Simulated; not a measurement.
# 5-layer 1T-CaCl2 (AA) in a perpendicular field, part 2 of 3

Wanted: the out-of-plane response of the 5-layer 1T-CaCl2 (AA). A positive field points along +c.

Plane-wave DFT, PBE-D3(BJ), built-in PAW.

So far. Step 2 (Relaxation): The lattice constant a goes from 3.762 to 4.077 Å.

## (3) Atoms held, field 0, start network

A sawtooth potential applies the field, turning back in the middle of the vacuum. With the dipole correction the typed value is the field outside the slab. The induced dipole is small, so the SCF threshold is tight.

The cell differs from the one that the last finished run ended in (c 88.237 → 43.802 Å).

Contents of input.yaml:

```yaml
crystal:
  lattice:
    - [4.0768658038, 0.0, 0.0]
    - [-2.0384329019, 3.5306693539, 0.0]
    - [0.0, 0.0, 43.8020785178]
  atoms:
    - { symbol: Cl, position: [0.6666666667, 0.3333333333, 0.2054697015] }
    - { symbol: Ca, position: [0.0, 0.0, 0.2377655758] }
    - { symbol: Cl, position: [0.3333333333, 0.6666666667, 0.2698719587] }
    - { symbol: Cl, position: [0.6666666667, 0.3333333333, 0.3369455303] }
    - { symbol: Ca, position: [0.0, 0.0, 0.3690177121] }
    - { symbol: Cl, position: [0.3333333333, 0.6666666667, 0.4010850406] }
    - { symbol: Cl, position: [0.6666666667, 0.3333333333, 0.4679334081] }
    - { symbol: Ca, position: [0.0, 0.0, 0.5] }
    - { symbol: Cl, position: [0.3333333333, 0.6666666667, 0.5320665919] }
    - { symbol: Cl, position: [0.6666666667, 0.3333333333, 0.5989149594] }
    - { symbol: Ca, position: [0.0, 0.0, 0.6309822879] }
    - { symbol: Cl, position: [0.3333333333, 0.6666666667, 0.6630544697] }
    - { symbol: Cl, position: [0.6666666667, 0.3333333333, 0.7301280413] }
    - { symbol: Ca, position: [0.0, 0.0, 0.7622344242] }
    - { symbol: Cl, position: [0.3333333333, 0.6666666667, 0.7945302985] }
kpoints:
  mp_grid: { grid: [12, 12, 1] }
  band_path:
    path: [[0, 0, 0], [0.5, 0, 0], [0.33333333, 0.33333333, 0], [0, 0, 0]]
    npoints: 16
hamiltonian:
  xc: pbe
  dispersion: d3bj
scf:
  occupations: { method: fermi_dirac, width: 0.02585 }
  convergence: { dr2_threshold: 1.0e-10 }
efield:
  axis: 3
  dipole_correction: true
  ramp_position: 0.97
  ramp_width: 0.06
  amplitude: 0
output:
  dos: { projected: true, e_range: [-6, 5] }
  write_potential: true
  write_density: true
  volumetric_format: npy
  elf: true
```

On the command line:

```sh
dft run input.yaml --threads 4 --pin off --max-ram 8192MiB --backend cpu --events-out ev --progress --plain --runs-dir out
```

Numbers of over 12 decimals in the logs are rounded to 6 here.

Log:

```text
[...]
Crystal: 15 atoms, lattice volume = 630.490 Å³
Basis set: ecut = 420 eV, 12291 PW (Γ)
Bands: 75, of which v1, the nominal top of the filled ones, is band 60 counted from 1 (59 counted from 0)
Symmetry: 6 space group operations
k-points: 19 of 144 (time reversal used)
[...]
SCF iter   1: F=—  HF=-19918.150500 eV  |F-HF|=—  |Δ(HF+E_count)|=         —  Δρ=6.21e-4  dr2=4.89e-3  ethr=1.77e-3  p=0.000 e·Å  D=7.40e-14 V/Å  ΔV_dip=-0.00 eV  dr2_dipole=4.78e-8  V_vac-E_F(+/−)=5.16/5.16 eV  ⟨swp⟩=16.8  Hψ=9987  notcnv=0  defer=20
efield: sawtooth ramp at fractional position 0.9700 (set: `efield.ramp_position`, or a place that a band, a saddle search or an elastic batch's reference lends), width 0.0600; the density the first Hamiltonian is built on has a dipole p = 0.000 e·Å; the dipole correction subtracts the counter field D = 7.40e-14 V/Å, which shifts the + side's vacuum level by -0.00 eV against the − side's; the planar-averaged density in the ramp window peaks in size at 2.1e-6 e/Å³
[...]
SCF iter   2: F=—  HF=-19918.155501 eV  |F-HF|=—  |Δ(HF+E_count)|=   5.00e-3  Δρ=3.71e-4  dr2=1.74e-3  ethr=4.07e-6  p=-0.000 e·Å  D=-3.46e-5 V/Å  ΔV_dip=0.00 eV  dr2_dipole=1.84e-8  V_vac-E_F(+/−)=5.20/5.20 eV  ⟨swp⟩=2.9  Hψ=3092  notcnv=0  defer=126
[...]
SCF iter  10: F=-19918.155501 eV  HF=-19918.155501 eV  |F-HF|=7.28e-12  |Δ(HF+E_count)|=  4.73e-11  Δρ=3.60e-8  dr2=9.88e-12  ethr=1.00e-12  p=0.000 e·Å  D=4.12e-8 V/Å  ΔV_dip=-0.00 eV  dr2_dipole=3.89e-15  V_vac-E_F(+/−)=5.23/5.23 eV  ⟨swp⟩=17.5  Hψ=6049  notcnv=0
SCF 1 converged in 10 iterations: F = -19918.155501 eV  dr2 = 9.88e-12
[...]
NSCF: frozen V_eff on 49 k-points
efield: sawtooth ramp at fractional position 0.9700 (kept from the solve that this one continues, or follows in the run), width 0.0600; the density the first Hamiltonian is built on has a dipole p = 0.000 e·Å; the dipole correction subtracts the counter field D = 4.12e-8 V/Å, which shifts the + side's vacuum level by -0.00 eV against the − side's; the planar-averaged density in the ramp window peaks in size at 7.7e-8 e/Å³
WARN: The output density's exchange-correlation potential varies sharply where the density is thin. Do not read a vacuum level from v_tot or v_xc, or from such a field of the output density. On a cell that repeats whose density bears no net charge and no dipole along the vacuum's axis use v_es (v_loc + v_h of the components); under efield.dipole_correction with no amplitude use v_es + v_field, which holds any externa [...]
SCF converged after 10 iterations
Free energy (F): -19918.155501 eV
[...]
Internal energy: -19918.155501 eV  (E = F + TS)
E sigma→0 (E₀):  -19918.155501 eV
Fermi energy:    1.179116 eV
Dipole field:    D = -0.000000 V/Å  (p = -0.000000 e·Å, saw-weighted, corrected)
Work function:   Φ+ = 5.2257 eV   Φ− = 5.2257 eV
Levels:          The Fermi level and band energies are counted from a zero that moves with the ramp; work functions are not
[...]
--- Band table (eV; the first three rows and the last of 19) ---
  k-point 0: bands = [... 56 lower, -1.8777, -1.8629, -1.6334, -1.4714, 4.1930, 4.3164, 4.5064, 4.6369, ... 11 higher]
  k-point 1: bands = [... 56 lower, -1.9035, -1.7729, -1.6079, -1.4851, 4.3644, 4.4586, 4.5474, 4.5836, ... 11 higher]
  k-point 2: bands = [... 56 lower, -1.8499, -1.7249, -1.6216, -1.5507, 4.3412, 4.3768, 4.4248, 4.4726, ... 11 higher]
  k-point 18: bands = [... 56 lower, -2.1340, -2.1340, -2.0673, -2.0673, 4.6977, 4.7872, 4.9107, 5.0376, ... 11 higher]
```

The job ended after 2.3 min (4 threads of Arm Neoverse N1, shared host; peak memory 2.3 GiB; 9.1 min of CPU time).

This step gave:

* dipole along the normal: -2.11e-8 e·Å
* gap along the path: 5.297 eV
* smallest direct gap along the path: 5.664 eV
* ionisation energy, upper face: 7.876 eV
* electron affinity, upper face: 2.579 eV
* gap, the smaller of path and mesh: 5.297 eV

Running mean over a fixed 2.8 Å (it still follows the layers) of the planar mean; the ramp of the sawtooth is left out. Electron's electrostatic potential energy less the Fermi level against z:

z (Å), electron's electrostatic potential energy less the Fermi level (eV) and a bar from the least value:
```
        4       5.23 ##############################
        5       5.23 ##############################
        6       5.21 ##############################
        7       4.76 #############################
        8       1.68 ####################
        9      -2.05 #########
       10      -5.00 #
       11      -4.82 #
       12      -1.35 ###########
       13       1.29 ###################
       14       0.57 #################
       15      -3.19 ######
       16      -5.18 
       17      -4.32 ###
       18      -0.38 ##############
       19       1.40 ###################
       20      -0.16 ###############
       21      -4.14 ###
       22      -5.20 
       23      -3.45 #####
       24       0.40 ################
       25       1.31 ###################
       26      -1.12 ############
       27      -4.75 #
       28      -5.08 
       29      -2.33 ########
       30       0.97 ##################
       31       1.02 ##################
       32      -2.22 #########
       33      -5.04 
       34      -4.76 #
       35      -1.17 ############
       36       2.38 ######################
       37       4.98 #############################
       38       5.22 ##############################
       39       5.23 ##############################
       40       5.23 ##############################
```

The density of states has structure finer than the step of the table below, so its rows give means over 0.2 eV, whole bins alone (the curve runs from -6 to 3.32 eV). Peaks (eV: height): -4.57: 74.2, -4.48: 71.9, -3.93: 51.3, -3.85: 69.3, -3.66: 50.3, -3.55: 55.9, -3.35: 50.5.

Table of density of states by energy, zero at the Fermi level of the run, which the smearing sets inside the gap; means over each step:

energy (eV), density of states (states/eV a cell) and a bar:
```
     -5.2        0.0 
     -5.0        1.9 #
     -4.8       17.0 ############
     -4.6       34.3 #########################
     -4.4       23.1 #################
     -4.2       23.4 #################
     -4.0       28.2 ####################
     -3.8       41.4 ##############################
     -3.6       35.9 ##########################
     -3.4       39.6 #############################
     -3.2       30.0 ######################
     -3.0       19.6 ##############
     -2.8        5.2 ####
     -2.6        0.8 #
     -2.4        0.0 
     -2.2        0.0 
     -2.0        0.0 
     -1.8        0.0 
     -1.6        0.0 
     -1.4        0.0 
     -1.2        0.0 
     -1.0        0.0 
     -0.8        0.0 
     -0.6        0.0 
     -0.4        0.0 
     -0.2        0.0 
      0.0        0.0 
      0.2        0.0 
      0.4        0.0 
      0.6        0.0 
      0.8        0.0 
      1.0        0.0 
      1.2        0.0 
      1.4        0.0 
      1.6        0.0 
      1.8        0.0 
      2.0        0.0 
      2.2        0.0 
      2.4        0.0 
      2.6        0.3 
      2.8        5.1 ####
      3.0       11.5 ########
      3.2       18.2 #############
```

Projected DOS per atom over height of the atomic layer and energy from the Fermi level. Layers: Cl Ca Cl Cl Ca Cl Cl Ca Cl Cl Ca Cl Cl Ca Cl from below.

Ten even steps from '0' (0.00 states/eV) to '9' (4.56 states/eV), each cell a mean:
```
000000000000000
000000000000000
000000000000000
000000000000000
000000000000000
000000000000000
000000000000000
000000000000000
000000000000000
000000000000000
000000000000000
000000000000000
000000000000000
000000000000000
101101101101101
607707707707706
907707707707709
505606505606505
406505505505604
001101101101100
000000000000000
000000000000000
```
Columns: height of the atomic layer (Å) from 9 to 34.8 (not evenly spaced); rows upwards: energy from the Fermi level (eV) from -5.96 to 3.31.

Electronic bands along the path, in eV, zero at the Fermi level of the run, which the smearing sets inside the gap:

```csv
point,band 57,band 58,band 59,band 60,band 61,band 62,band 63,band 64
Γ,-3.06,-3.04,-2.81,-2.65,3.01,3.14,3.33,3.46
halfway,-3.02,-2.96,-2.89,-2.84,2.97,3.02,3.08,3.15
M,-3.34,-3.25,-3.16,-3.10,2.65,2.71,2.79,2.87
halfway,-3.29,-3.28,-3.22,-3.17,3.02,3.07,3.15,3.22
K,-3.31,-3.31,-3.25,-3.25,3.52,3.61,3.73,3.86
halfway,-3.01,-2.97,-2.95,-2.94,3.31,3.32,3.33,3.34
Γ,-3.06,-3.04,-2.81,-2.65,3.01,3.14,3.33,3.46
```

Valence density in the ca plane at fractional y = 0.000, with atoms of Ca within 0.2 Å of it. It is the smooth field of the valence electrons, not physical close to the nuclei.

Ten steps, logarithmic in the rise over the least value, from '0' (0.0 e/Å³) to '9' (6.5 e/Å³), each cell a mean:
```
00000000000000000000026899731000000002689963
00000000000000000000114677521000000012467642
00000000000000000001112343221100000111234322
00000000000000000012222111222210001222211122
00000000000000000012332111233221011233211123
00000000000000000012332111233321012233211123
00000000000000000012222111223211001222211122
00000000000000000011222222222110001122222222
00000000000000000000113565321100000111356531
00000000000000000000025888621000000002588852
00000000000000000000026999731000000003699973
```
Columns run along c (16.0 Å, from fractional 0.04 to 0.40 of the cell), rows up along a (4.1 Å). Atoms in or near the plane, at fractional coordinates: Ca at (0.24, 0.00), Ca at (0.37, 0.00).

ELF in the ca plane at fractional y = 0.000, with atoms of Ca within 0.2 Å of it. It is the smooth field of the valence electrons, not physical close to the nuclei.

Values, 6 rows by 16 columns, each cell a mean:
```
0.00 0.00 0.00 0.00 0.00 0.00 0.02 0.06 0.73 0.68 0.04 0.01 0.02 0.16 0.80 0.51
0.00 0.00 0.00 0.00 0.00 0.02 0.21 0.37 0.19 0.18 0.37 0.09 0.20 0.31 0.21 0.19
0.00 0.00 0.00 0.00 0.00 0.07 0.46 0.72 0.29 0.34 0.71 0.19 0.39 0.70 0.17 0.49
0.00 0.00 0.00 0.00 0.00 0.05 0.41 0.68 0.23 0.28 0.67 0.18 0.36 0.65 0.13 0.42
0.00 0.00 0.00 0.00 0.00 0.01 0.12 0.21 0.32 0.29 0.22 0.05 0.12 0.18 0.41 0.22
0.00 0.00 0.00 0.00 0.00 0.00 0.01 0.06 0.78 0.75 0.04 0.01 0.01 0.20 0.82 0.59
```
Columns run along c (16.0 Å, from fractional 0.04 to 0.40 of the cell), rows up along a (4.1 Å). Atoms in or near the plane, at fractional coordinates: Ca at (0.24, 0.00), Ca at (0.37, 0.00).

Electrostatic potential energy in the ca plane at fractional y = 0.000, with atoms of Ca within 0.2 Å of it. With pseudopotentials it is smooth inside the atoms' cores, unlike the true potential.

Values in eV, 6 rows by 16 columns, each cell a mean:
```
  6   6   6   6   6   6   5   1 -29 -26   1   5   5  -3 -35 -18
  6   6   6   6   6   6   6   3  -4  -3   3   6   5   2  -5  -1
  6   6   6   6   6   6   6   3   3   3   3   6   5   3   3   3
  6   6   6   6   6   6   6   3   2   2   3   6   5   3   2   3
  6   6   6   6   6   6   6   3 -10  -9   3   6   5   1 -13  -5
  6   6   6   6   6   6   5   0 -33 -31   1   5   5  -4 -39 -22
```
Columns run along c (16.0 Å, from fractional 0.04 to 0.40 of the cell; values clipped at the 3rd and 97th percentile), rows up along a (4.1 Å). Atoms in or near the plane, at fractional coordinates: Ca at (0.24, 0.00), Ca at (0.37, 0.00).

The gap is 5.30 eV, with the valence edge 7.88 eV and the conduction edge 2.58 eV under the upper vacuum level.

## (4) Single point, field 0.1 V/Å

input.yaml, as its differences from that of step 3:

```diff
@@ -37,5 +37,4 @@
   ramp_width: 0.06
-  amplitude: 0
+  amplitude: 0.1
 output:
-  dos: { projected: true, e_range: [-6, 5] }
   write_potential: true
@@ -43,2 +42 @@
   volumetric_format: npy
-  elf: true
```

Log:

```text
[...]
Crystal: 15 atoms, lattice volume = 630.490 Å³
Basis set: ecut = 420 eV, 12291 PW (Γ)
Bands: 75, of which v1, the nominal top of the filled ones, is band 60 counted from 1 (59 counted from 0)
Symmetry: 6 space group operations
k-points: 19 of 144 (time reversal used)
[...]
k-point 0: bands = [... 56 lower, -1.5944, -1.4640, -1.4640, -1.2581, 3.9006, 4.2407, 4.2407, 4.2677, ... 11 higher]
  k-point 1: bands = [... 56 lower, -1.5911, -1.5302, -1.4947, -1.2491, 4.0491, 4.1934, 4.3168, 4.3567, ... 11 higher]
  k-point 2: bands = [... 56 lower, -1.7093, -1.5774, -1.5081, -1.2665, 3.9767, 4.1960, 4.4172, 4.5250, ... 11 higher]
  k-point 18: bands = [... 56 lower, -1.9760, -1.9682, -1.7801, -1.7385, 4.4173, 4.6764, 4.7001, 4.7008, ... 11 higher]
[key lines of the parts left out:]
SCF converged after 11 iterations
Free energy (F): -19918.162535 eV
Fermi energy:    1.143230 eV
Dipole field:    D = 0.040375 V/Å  (p = 0.140680 e·Å, saw-weighted, corrected)
```

Wall time 2.3 min (4 threads); peak memory 2 GiB; 9.2 min of CPU time.

The dipole is 0.141 e·Å, and the gap 4.752 eV.

## (5) Single point, field -0.1 V/Å

input.yaml, as its differences from that of step 4:

```diff
@@ -37,3 +37,3 @@
   ramp_width: 0.06
-  amplitude: 0.1
+  amplitude: -0.1
 output:
```

Log:

```text
[...]
Crystal: 15 atoms, lattice volume = 630.490 Å³
Basis set: ecut = 420 eV, 12291 PW (Γ)
Bands: 75, of which v1, the nominal top of the filled ones, is band 60 counted from 1 (59 counted from 0)
Symmetry: 6 space group operations
k-points: 19 of 144 (time reversal used)
[...]
k-point 0: bands = [... 56 lower, -1.5944, -1.4640, -1.4640, -1.2581, 3.9006, 4.2407, 4.2407, 4.2677, ... 11 higher]
  k-point 1: bands = [... 56 lower, -1.5911, -1.5302, -1.4947, -1.2491, 4.0491, 4.1934, 4.3168, 4.3567, ... 11 higher]
  k-point 2: bands = [... 56 lower, -1.7093, -1.5774, -1.5081, -1.2665, 3.9767, 4.1960, 4.4172, 4.5250, ... 11 higher]
  k-point 18: bands = [... 56 lower, -1.9760, -1.9682, -1.7801, -1.7385, 4.4173, 4.6764, 4.7001, 4.7008, ... 11 higher]
[key lines of the parts left out:]
SCF converged after 11 iterations
Free energy (F): -19918.162535 eV
Fermi energy:    1.143230 eV
Dipole field:    D = -0.040375 V/Å  (p = -0.140680 e·Å, saw-weighted, corrected)
```

Run time: 2.3 min. Hardware: 4 threads; peak memory 2 GiB; 9.2 min of CPU time.

The dipole is -0.141 e·Å, and the gap 4.752 eV.

## (6) Atoms held, field 0.2 V/Å

input.yaml, as its differences from that of step 5:

```diff
@@ -37,3 +37,3 @@
   ramp_width: 0.06
-  amplitude: -0.1
+  amplitude: 0.2
 output:
```

Log:

```text
[...]
Crystal: 15 atoms, lattice volume = 630.490 Å³
Basis set: ecut = 420 eV, 12291 PW (Γ)
Bands: 75, of which v1, the nominal top of the filled ones, is band 60 counted from 1 (59 counted from 0)
Symmetry: 6 space group operations
k-points: 19 of 144 (time reversal used)
[...]
k-point 0: bands = [... 56 lower, -1.4121, -1.0141, -1.0141, -0.8905, 3.4636, 3.7966, 3.7966, 4.0563, ... 11 higher]
  k-point 1: bands = [... 56 lower, -1.3609, -1.1202, -1.0449, -0.8674, 3.6031, 3.7536, 3.8726, 4.1209, ... 11 higher]
  k-point 2: bands = [... 56 lower, -1.4359, -1.2423, -1.1276, -0.8579, 3.5351, 3.9664, 4.0806, 4.0827, ... 11 higher]
  k-point 18: bands = [... 56 lower, -1.7056, -1.5347, -1.3858, -1.2864, 4.0024, 4.2556, 4.2595, 4.4570, ... 11 higher]
[key lines of the parts left out:]
SCF converged after 11 iterations
Free energy (F): -19918.183638 eV
Fermi energy:    1.128796 eV
Dipole field:    D = 0.080758 V/Å  (p = 0.281386 e·Å, saw-weighted, corrected)
```

It took 2.3 min on 4 threads; peak memory 2 GiB.

The dipole is 0.281 e·Å, and the gap 3.927 eV.

(Continued in part 3 of 3.)

[Logs are printed without paths, hosts, clocks, repeated set-up lines and the standing remarks that a program may print on its own settings, such as how far it seeks lower states.]

[Hosts, paths, dates, database ids (printed as entryN), source tags and the programs' standing remarks are cut or masked in the printed files.]

[Maps of the electrostatic potential energy from the program leave out the sawtooth potential of an applied field or a dipole correction, so their vacuum need not be flat; planar profiles and work functions include it.]
